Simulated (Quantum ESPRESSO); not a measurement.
# Ge(111), H on both faces, 5 bilayers against a metal electrode: a series in the charge of the slab, part 2 of 4

Wanted: a table for Ge(111), H on both faces, 5 bilayers against a metal electrode against the charge of the slab, and what can be fitted to it.

Quantum ESPRESSO 7.5; plane-wave DFT, PBE, GBRV ultrasoft pseudopotentials.

So far. Step 2 (Relaxing cell and ions of the reference):  The last row is no step: it is a fresh SCF in the final cell with a new plane-wave basis, +0 meV from the row before.

## Step 3: Relaxation with pw.x of the reference

What the set-up leaves free in this member is relaxed.

System of this step: Ge(111), H on both faces, 5 bilayers. The cell holds 12 atoms: 2 H and 10 Ge. Cell: a = 4.080 Å, b = 4.080 Å, c = 32.127 Å, α = 90.0°, β = 90.0°, γ = 120.0°. It derives from Ge. Vacuum lies along c.

Input file ref.relax.in:

```
&control
  prefix = 'ref.relax'
  outdir = './out'
  pseudo_dir = './pseudo'
  nstep = 40
  forc_conv_thr = 0.001
  calculation = 'relax'
/
&system
  ibrav = 0
  nat = 12
  ntyp = 2
  ecutwfc = 40
  ecutrho = 200
  occupations = 'smearing'
  smearing = 'fd'
  degauss = 0.004
/
&electrons
  conv_thr = 1e-08
  mixing_beta = 0.4
  electron_maxstep = 120
  mixing_mode = 'local-TF'
/
&ions
/
ATOMIC_SPECIES
  H   1.0080  h_pbe_v1.4.uspp.F.UPF
  Ge  72.6300  ge_pbe_v1.4.uspp.F.UPF
CELL_PARAMETERS angstrom
  4.07998114600000 0.00000000000000 0.00000000000000
  -2.03999057300000 3.53336731909939 0.00000000000000
  0.00000000000000 0.00000000000000 32.12707130817542
ATOMIC_POSITIONS crystal
  H   0.000000000000 0.000000000000 0.232532654030
  Ge  0.000000000000 0.000000000000 0.280899446068
  Ge  0.333333333300 0.666666666700 0.306675981825
  Ge  0.333333333300 0.666666666700 0.384005589095
  Ge  0.666666666700 0.333333333300 0.409782124852
  Ge  0.666666666700 0.333333333300 0.487111732122
  Ge  0.000000000000 0.000000000000 0.512888267878
  Ge  0.000000000000 0.000000000000 0.590217875148
  Ge  0.333333333300 0.666666666700 0.615994410905
  Ge  0.333333333300 0.666666666700 0.693324018175
  Ge  0.666666666700 0.333333333300 0.719100553932
  H   0.666666666700 0.333333333300 0.767467345970
K_POINTS automatic
  12 12 1 0 0 0
```

Command:

```sh
> OMP_NUM_THREADS=1 mpirun -n 4 pw.x -nk 4 -in ref.relax.in > ref.relax.out
```

Log:

```text
[banner, memory and clock lines left out]
Program PWSCF v.7.5 starts

          URL

     Message from routine setup:
     using ibrav=0 with symmetry is DISCOURAGED, use correct ibrav instead

     G-vector sticks info

     bravais-lattice index     =            0
     lattice parameter (alat)  =       7.7100  a.u.
     unit-cell volume          =    3125.4653 (a.u.)^3
     number of atoms/cell      =           12
     number of atomic types    =            2
     number of electrons       =       142.00
     number of Kohn-Sham states=           85
     kinetic-energy cutoff     =      40.0000  Ry
     charge density cutoff     =     200.0000  Ry
     scf convergence threshold =      1.0E-08
     mixing beta               =       0.4000
     number of iterations used =            8  local-TF  mixing
     energy convergence thresh.=      1.0E-04
     force convergence thresh. =      1.0E-03
     Exchange-correlation=  SLA  PW   PBX  PBC
                           (   1   4   3   4   0   0   0)
     nstep                     =           40

     celldm(1)=   7.710047  celldm(2)=   0.000000  celldm(3)=   0.000000
     celldm(4)=   0.000000  celldm(5)=   0.000000  celldm(6)=   0.000000

     crystal axes: (cart. coord. in units of alat)
               a(1) = (   1.000000   0.000000   0.000000 )
               a(2) = (  -0.500000   0.866025   0.000000 )
               a(3) = (   0.000000   0.000000   7.874319 )

     reciprocal axes: (cart. coord. in units 2 pi/alat)
               b(1) = (  1.000000  0.577350 -0.000000 )
               b(2) = (  0.000000  1.154701  0.000000 )
               b(3) = (  0.000000 -0.000000  0.126995 )

     PseudoPot. # 1 for H  read from file:
     ./pseudo/h_pbe_v1.4.uspp.F.UPF
     Pseudo is Ultrasoft, Zval =  1.0
     Generated by new atomic code, or converted to UPF format
     Using radial grid of  615 points,  2 beta functions with:
                l(1) =   0
                l(2) =   0
     Q(r) pseudized with  8 coefficients,  rinner =    0.700

     PseudoPot. # 2 for Ge read from file:
     ./pseudo/ge_pbe_v1.4.uspp.F.UPF
     Pseudo is Ultrasoft + core correction, Zval = 14.0
     Generated by new atomic code, or converted to UPF format
     Using radial grid of  873 points,  6 beta functions with:
                l(1) =   0
                l(2) =   0
                l(3) =   1
                l(4) =   1
                l(5) =   2
                l(6) =   2
     Q(r) pseudized with  8 coefficients,  rinner =    1.400   1.400   1.400
                                                       1.400   1.400

     atomic species   valence    mass     pseudopotential
     H                 1.00     1.00800     H ( 1.00)
     Ge               14.00    72.63000     Ge( 1.00)

     12 Sym. Ops., with inversion, found ( 6 have fractional translation)

   Cartesian axes

     site n.     atom                  positions (alat units)
         1        H      tau(   1) = (   0.0000000   0.0000000   1.8310362  )
         2        Ge     tau(   2) = (   0.0000000   0.0000000   2.2118917  )
         3        Ge     tau(   3) = (  -0.0000000   0.5773503   2.4148644  )
         4        Ge     tau(   4) = (  -0.0000000   0.5773503   3.0237823  )
         5        Ge     tau(   5) = (   0.5000000   0.2886751   3.2267550  )
         6        Ge     tau(   6) = (   0.5000000   0.2886751   3.8356730  )
         7        Ge     tau(   7) = (   0.0000000   0.0000000   4.0386456  )
         8        Ge     tau(   8) = (   0.0000000   0.0000000   4.6475636  )
         9        Ge     tau(   9) = (  -0.0000000   0.5773503   4.8505362  )
        10        Ge     tau(  10) = (  -0.0000000   0.5773503   5.4594542  )
        11        Ge     tau(  11) = (   0.5000000   0.2886751   5.6624268  )
        12        H      tau(  12) = (   0.5000000   0.2886751   6.0432824  )

     number of k points=    19  Fermi-Dirac smearing, width (Ry)=  0.0040
                       cart. coord. in units 2pi/alat
        k(    1) = (   0.0000000   0.0000000   0.0000000), wk =   0.0138889
        k(    2) = (   0.0000000   0.0962250   0.0000000), wk =   0.0833333
        k(    3) = (   0.0000000   0.1924501   0.0000000), wk =   0.0833333
        k(    4) = (   0.0000000   0.2886751   0.0000000), wk =   0.0833333
        k(    5) = (   0.0000000   0.3849002   0.0000000), wk =   0.0833333
        k(    6) = (   0.0000000   0.4811252   0.0000000), wk =   0.0833333
        k(    7) = (   0.0000000  -0.5773503   0.0000000), wk =   0.0416667
        k(    8) = (   0.0833333   0.1443376   0.0000000), wk =   0.0833333
        k(    9) = (   0.0833333   0.2405626   0.0000000), wk =   0.1666667
        k(   10) = (   0.0833333   0.3367877   0.0000000), wk =   0.1666667
        k(   11) = (   0.0833333   0.4330127   0.0000000), wk =   0.1666667
        k(   12) = (   0.0833333   0.5292377   0.0000000), wk =   0.1666667
        k(   13) = (   0.1666667   0.2886751   0.0000000), wk =   0.0833333
        k(   14) = (   0.1666667   0.3849002   0.0000000), wk =   0.1666667
        k(   15) = (   0.1666667   0.4811252   0.0000000), wk =   0.1666667
        k(   16) = (   0.1666667   0.5773503   0.0000000), wk =   0.0833333
        k(   17) = (   0.2500000   0.4330127   0.0000000), wk =   0.0833333
        k(   18) = (   0.2500000   0.5292377   0.0000000), wk =   0.1666667
        k(   19) = (   0.3333333   0.5773503   0.0000000), wk =   0.0277778

     Dense  grid:   149331 G-vectors     FFT dimensions: (  36,  36, 288)

     Smooth grid:   106829 G-vectors     FFT dimensions: (  36,  36, 250)

     Check: negative core charge=   -0.000001

     Initial potential from superposition of free atoms

     starting charge     141.9912, renormalised to     142.0000

     negative rho (up, down):  4.541E-04 0.000E+00
     Starting wfcs are   92 randomized atomic wfcs

     per-process dynamical memory:   212.0 Mb

     Self-consistent Calculation

     iteration #  1     ecut=    40.00 Ry     beta= 0.40
     Davidson diagonalization with overlap
     ethr =  1.00E-02,  avg # of iterations =  3.5

     Threshold (ethr) on eigenvalues was too large:
     Diagonalizing with lowered threshold

     Davidson diagonalization with overlap
     ethr =  1.74E-04,  avg # of iterations =  4.7

     negative rho (up, down):  1.618E-06 0.000E+00

     total energy              =   -2138.83055844 Ry
     estimated scf accuracy    <       0.25910453 Ry

     iteration #  2     ecut=    40.00 Ry     beta= 0.40
     Davidson diagonalization with overlap
     ethr =  1.82E-04,  avg # of iterations =  1.0

     negative rho (up, down):  4.836E-07 0.000E+00

[...]
-22.4306 -22.4306  -8.3509  -8.2012  -7.9599  -7.5921  -7.1127  -6.5490
    -5.9353  -5.4411  -5.2827  -5.2307  -2.1176  -2.0408  -1.3144  -1.0909
    -0.8045  -0.6952  -0.5666  -0.2173   0.2122   0.2370   0.5573   2.5334
     2.8849   3.0828   3.2840   3.3638   3.4026   4.3742   5.5146   5.6163
     5.9637   6.0242   6.5060   6.8464   7.3462

          k = 0.0833 0.1443 0.0000 ( 13361 PWs)   bands (ev):

   -22.7536 -22.7494 -22.7358 -22.7333 -22.7294 -22.7260 -22.7239 -22.7095
   -22.7052 -22.7051 -22.7025 -22.6993 -22.6884 -22.6853 -22.6756 -22.6715
   -22.6530 -22.6515 -22.6451 -22.6434 -22.6224 -22.6222 -22.6187 -22.6186
   -22.5792 -22.5792 -22.5589 -22.5560 -22.5370 -22.5342 -22.5309 -22.5245
   -22.5162 -22.5141 -22.5067 -22.4979 -22.4964 -22.4948 -22.4873 -22.4840
   -22.4814 -22.4770 -22.4700 -22.4676 -22.4652 -22.4638 -22.4429 -22.4427
   -22.4418 -22.4418 -10.0581  -9.8196  -9.4426  -8.9253  -8.4094  -5.2311
    -4.6725  -3.6775  -2.4512  -1.2684  -0.7481  -0.5944  -0.3471  -0.1609
     0.3659   0.3725   0.6117   0.8298   1.1296   1.1316   1.3947   3.4920
     3.5406   3.6862   3.8741   3.9242   4.3435   4.3747   4.9265   4.9596
     5.3492   5.4137   5.7412   5.7817   6.0582

          k = 0.0833 0.2406 0.0000 ( 13325 PWs)   bands (ev):

   -22.7588 -22.7536 -22.7409 -22.7370 -22.7341 -22.7286 -22.7273 -22.7126
   -22.7113 -22.7081 -22.7006 -22.6972 -22.6853 -22.6785 -22.6687 -22.6620
   -22.6448 -22.6423 -22.6353 -22.6306 -22.6162 -22.6148 -22.6073 -22.6061
   -22.5813 -22.5772 -22.5752 -22.5663 -22.5500 -22.5435 -22.5369 -22.5330
   -22.5256 -22.5168 -22.5099 -22.5028 -22.4985 -22.4970 -22.4911 -22.4849
   -22.4807 -22.4734 -22.4704 -22.4638 -22.4619 -22.4601 -22.4385 -22.4380
   -22.4358 -22.4356  -9.7798  -9.5435  -9.1701  -8.6551  -8.1332  -5.3413
    -4.8128  -3.9290  -2.9538  -2.1453  -1.5173  -1.3735  -1.0984  -0.6297
    -0.0950   0.0604   0.2192   0.3746   0.4996   0.8037   1.1744   3.5265
     3.8153   3.9838   4.0759   4.1664   4.4720   4.8662   4.9423   5.2972
     5.5788   5.6992   6.0935   6.3752   6.4420

          k = 0.0833 0.3368 0.0000 ( 13317 PWs)   bands (ev):

   -22.7621 -22.7567 -22.7452 -22.7402 -22.7378 -22.7331 -22.7289 -22.7171
   -22.7168 -22.7075 -22.6960 -22.6935 -22.6832 -22.6731 -22.6606 -22.6521
   -22.6367 -22.6319 -22.6267 -22.6207 -22.6162 -22.6063 -22.6036 -22.5964
   -22.5936 -22.5784 -22.5708 -22.5676 -22.5602 -22.5501 -22.5448 -22.5377
   -22.5339 -22.5214 -22.5166 -22.5085 -22.5042 -22.5015 -22.4988 -22.4799
   -22.4776 -22.4734 -22.4672 -22.4612 -22.4598 -22.4572 -22.4353 -22.4346
   -22.4308 -22.4306  -9.3765  -9.1456  -8.7808  -8.2736  -7.7430  -5.6472
    -5.1609  -4.4505  -3.7482  -3.1630  -2.0208  -1.8760  -1.4520  -0.7800
    -0.5507  -0.3618  -0.2563   0.0893   0.1370   0.4817   0.8811   3.3024
     3.4253   3.7768   3.9330   4.0882   4.5084   4.8513   5.3537   5.5765
     5.7918   6.2430   6.3511   6.8333   6.9105

          k = 0.0833 0.4330 0.0000 ( 13356 PWs)   bands (ev):

   -22.7628 -22.7582 -22.7496 -22.7423 -22.7409 -22.7349 -22.7308 -22.7209
   -22.7206 -22.7019 -22.6898 -22.6874 -22.6818 -22.6703 -22.6533 -22.6445
   -22.6379 -22.6304 -22.6290 -22.6185 -22.6164 -22.6102 -22.5963 -22.5944
   -22.5880 -22.5797 -22.5702 -22.5633 -22.5550 -22.5527 -22.5459 -22.5420
   -22.5343 -22.5266 -22.5230 -22.5132 -22.5109 -22.5069 -22.5057 -22.4794
   -22.4771 -22.4750 -22.4626 -22.4594 -22.4574 -22.4556 -22.4332 -22.4326
   -22.4279 -22.4278  -8.8797  -8.6629  -8.3223  -7.8448  -7.3142  -6.1326
    -5.6533  -5.1019  -4.5987  -4.1509  -2.1658  -2.0424  -1.4884  -0.8953
    -0.8169  -0.7528  -0.5990  -0.1790  -0.0551   0.2672   0.5847   3.1179
     3.2224   3.6031   3.8100   3.9287   3.9775   4.7073   5.4361   5.5820
     5.9947   6.0633   6.3425   7.0486   7.0602

          k = 0.0833 0.5292 0.0000 ( 13356 PWs)   bands (ev):

   -22.7615 -22.7582 -22.7544 -22.7428 -22.7424 -22.7348 -22.7327 -22.7229
   -22.7225 -22.6954 -22.6842 -22.6821 -22.6773 -22.6697 -22.6559 -22.6481
   -22.6422 -22.6363 -22.6264 -22.6189 -22.6149 -22.6080 -22.5976 -22.5956
   -22.5807 -22.5753 -22.5677 -22.5648 -22.5539 -22.5481 -22.5449 -22.5407
   -22.5339 -22.5260 -22.5229 -22.5170 -22.5152 -22.5125 -22.5114 -22.4831
   -22.4816 -22.4726 -22.4601 -22.4566 -22.4560 -22.4551 -22.4321 -22.4318
   -22.4267 -22.4267  -8.3993  -8.2271  -7.9604  -7.5735  -7.0876  -6.5294
    -5.9306  -5.4705  -5.2485  -4.9873  -2.1202  -2.0441  -1.3909  -1.0675
    -1.0360  -0.8555  -0.7709  -0.3319  -0.1906   0.1956   0.3825   3.0171
     3.2438   3.4702   3.6015   3.7426   3.8616   4.4585   5.4211   5.7036
     5.8876   6.0834   6.2183   7.0459   7.1334

          k = 0.1667 0.2887 0.0000 ( 13334 PWs)   bands (ev):

   -22.7607 -22.7590 -22.7442 -22.7422 -22.7394 -22.7319 -22.7280 -22.7190
   -22.7188 -22.7051 -22.6952 -22.6912 -22.6826 -22.6712 -22.6621 -22.6519
   -22.6354 -22.6333 -22.6264 -22.6185 -22.6155 -22.6119 -22.6013 -22.5940
   -22.5897 -22.5812 -22.5731 -22.5707 -22.5570 -22.5545 -22.5440 -22.5436
   -22.5281 -22.5236 -22.5180 -22.5097 -22.5044 -22.4997 -22.4955 -22.4805
   -22.4782 -22.4753 -22.4681 -22.4611 -22.4578 -22.4570 -22.4360 -22.4351
   -22.4296 -22.4296  -9.4409  -9.2087  -8.8416  -8.3320  -7.8020  -5.5797
    -5.0850  -4.3361  -3.5753  -2.9701  -1.8720  -1.7955  -1.4676  -0.8581
    -0.5822  -0.4062  -0.2483  -0.0675  -0.0263   0.1371   0.9922   3.9160
     4.0182   4.2531   4.7298   4.8312   4.8963   4.9053   5.0348   5.0550
     5.5877   5.8110   6.3303   6.3972   6.4918

          k = 0.1667 0.3849 0.0000 ( 13363 PWs)   bands (ev):

   -22.7638 -22.7608 -22.7483 -22.7461 -22.7446 -22.7340 -22.7300 -22.7254
   -22.7251 -22.6982 -22.6865 -22.6839 -22.6803 -22.6642 -22.6548 -22.6413
   -22.6294 -22.6253 -22.6226 -22.6187 -22.6125 -22.6075 -22.6038 -22.5896
   -22.5873 -22.5808 -22.5728 -22.5635 -22.5633 -22.5599 -22.5516 -22.5477
   -22.5342 -22.5300 -22.5284 -22.5164 -22.5111 -22.5042 -22.5034 -22.4820
   -22.4794 -22.4719 -22.4633 -22.4594 -22.4538 -22.4532 -22.4338 -22.4331
   -22.4243 -22.4242  -8.9896  -8.7665  -8.4150  -7.9226  -7.3848  -6.0042
    -5.5245  -4.9104  -4.3259  -3.8577  -2.0603  -1.9989  -1.5664  -1.1347
    -0.9887  -0.9145  -0.6660  -0.6350  -0.3042   0.0183   0.6881   3.7461
     3.8356   4.2355   4.6336   4.8640   4.9407   4.9924   5.4982   5.5498
     5.7499   6.2630   6.6627   6.6939   6.8111

          k = 0.1667 0.4811 0.0000 ( 13362 PWs)   bands (ev):

   -22.7664 -22.7599 -22.7531 -22.7483 -22.7476 -22.7345 -22.7328 -22.7296
   -22.7289 -22.6890 -22.6795 -22.6777 -22.6750 -22.6596 -22.6468 -22.6440
   -22.6340 -22.6255 -22.6242 -22.6146 -22.6097 -22.6055 -22.5949 -22.5916
   -22.5872 -22.5771 -22.5715 -22.5672 -22.5607 -22.5594 -22.5474 -22.5465
   -22.5415 -22.5363 -22.5315 -22.5218 -22.5173 -22.5127 -22.5122 -22.4849
   -22.4835 -22.4673 -22.4603 -22.4569 -22.4509 -22.4506 -22.4321 -22.4318
   -22.4209 -22.4208  -8.4759  -8.2787  -7.9737  -7.5465  -7.0388  -6.4891
    -5.9162  -5.4367  -5.0387  -4.6957  -2.1032  -2.0525  -1.5591  -1.4315
    -1.3357  -1.1735  -0.8389  -0.8073  -0.4499  -0.0963   0.3776   3.5220
     3.7242   4.1668   4.5194   4.6331   4.8122   4.8872   5.5972   5.6400
     5.7607   6.2971   6.5067   6.7430   7.2203

          k = 0.1667 0.5774 0.0000 ( 13358 PWs)   bands (ev):

   -22.7671 -22.7582 -22.7566 -22.7489 -22.7484 -22.7345 -22.7343 -22.7310
   -22.7301 -22.6839 -22.6788 -22.6736 -22.6677 -22.6584 -22.6559 -22.6396
   -22.6370 -22.6284 -22.6198 -22.6157 -22.6085 -22.6027 -22.5985 -22.5916
   -22.5789 -22.5773 -22.5732 -22.5642 -22.5639 -22.5556 -22.5518 -22.5464
   -22.5434 -22.5284 -22.5268 -22.5253 -22.5246 -22.5195 -22.5175 -22.4858
   -22.4855 -22.4657 -22.4592 -22.4560 -22.4497 -22.4495 -22.4314 -22.4314
   -22.4197 -22.4197  -8.1367  -7.9998  -7.7802  -7.4475  -6.9964  -6.7133
    -5.9713  -5.5260  -5.3181  -5.3061  -2.0886  -2.0761  -1.5784  -1.5460
    -1.4584  -1.1869  -0.8913  -0.7928  -0.5865  -0.0981   0.2247   3.4437
     3.6840   4.1465   4.4182   4.6383   4.7223   4.7937   5.5913   5.642
[key lines of the parts left out:]
total energy              =   -2138.80252251 Ry
the Fermi energy is     1.9844 ev
convergence has been achieved in  11 iterations
```

The job ended after 7.6 min (4 MPI ranks of AMD EPYC 9R45, shared host; peak memory 1.5 GiB).

Step by step:

| step | energy less that of the first step (eV) | largest force (eV/Å) |
| --- | --- | --- |
| 1 | 0.0000 | 0.3458 |
| 2 | -0.0056 | 0.1621 |
| 3 | -0.0088 | 0.1303 |
| 4 | -0.0101 | 0.1208 |
| 5 | -0.0111 | 0.0893 |
| 6 | -0.0120 | 0.0462 |
| 7 | -0.0123 | 0.0388 |
| 8 | -0.0124 | 0.0249 |

The atoms that moved most (Å):

| atom | dx | dy | dz | length |
| --- | --- | --- | --- | --- |
| Ge11 | 0.000 | 0.000 | -0.024 | 0.024 |
| Ge2 | 0.000 | 0.000 | 0.024 | 0.024 |
| H1 | 0.000 | 0.000 | 0.019 | 0.019 |
| H12 | 0.000 | 0.000 | -0.019 | 0.019 |
| Ge10 | 0.000 | 0.000 | 0.018 | 0.018 |
| Ge3 | 0.000 | 0.000 | -0.018 | 0.018 |
| Ge9 | 0.000 | 0.000 | 0.017 | 0.017 |
| Ge4 | 0.000 | 0.000 | -0.017 | 0.017 |

The relaxation lowers the energy by 1 meV an atom.

Numbers from this step:

```
free energy             : -29099.8922 eV
energy at zero smearing : -29099.8913 eV
Fermi energy            : 2.000 eV
```

(Continued in part 3 of 4.)

[Logs are printed without paths, hosts, clocks, repeated set-up lines and the standing remarks that a program may print on its own settings, such as how far it seeks lower states.]

[Hosts, paths, dates, database ids (printed as entryN), source tags and the programs' standing remarks are cut or masked in the printed files.]

[Maps of the electrostatic potential energy from the unnamed code leave out the sawtooth potential of an applied field or a dipole correction, so their vacuum need not be flat; planar profiles and work functions include it.]
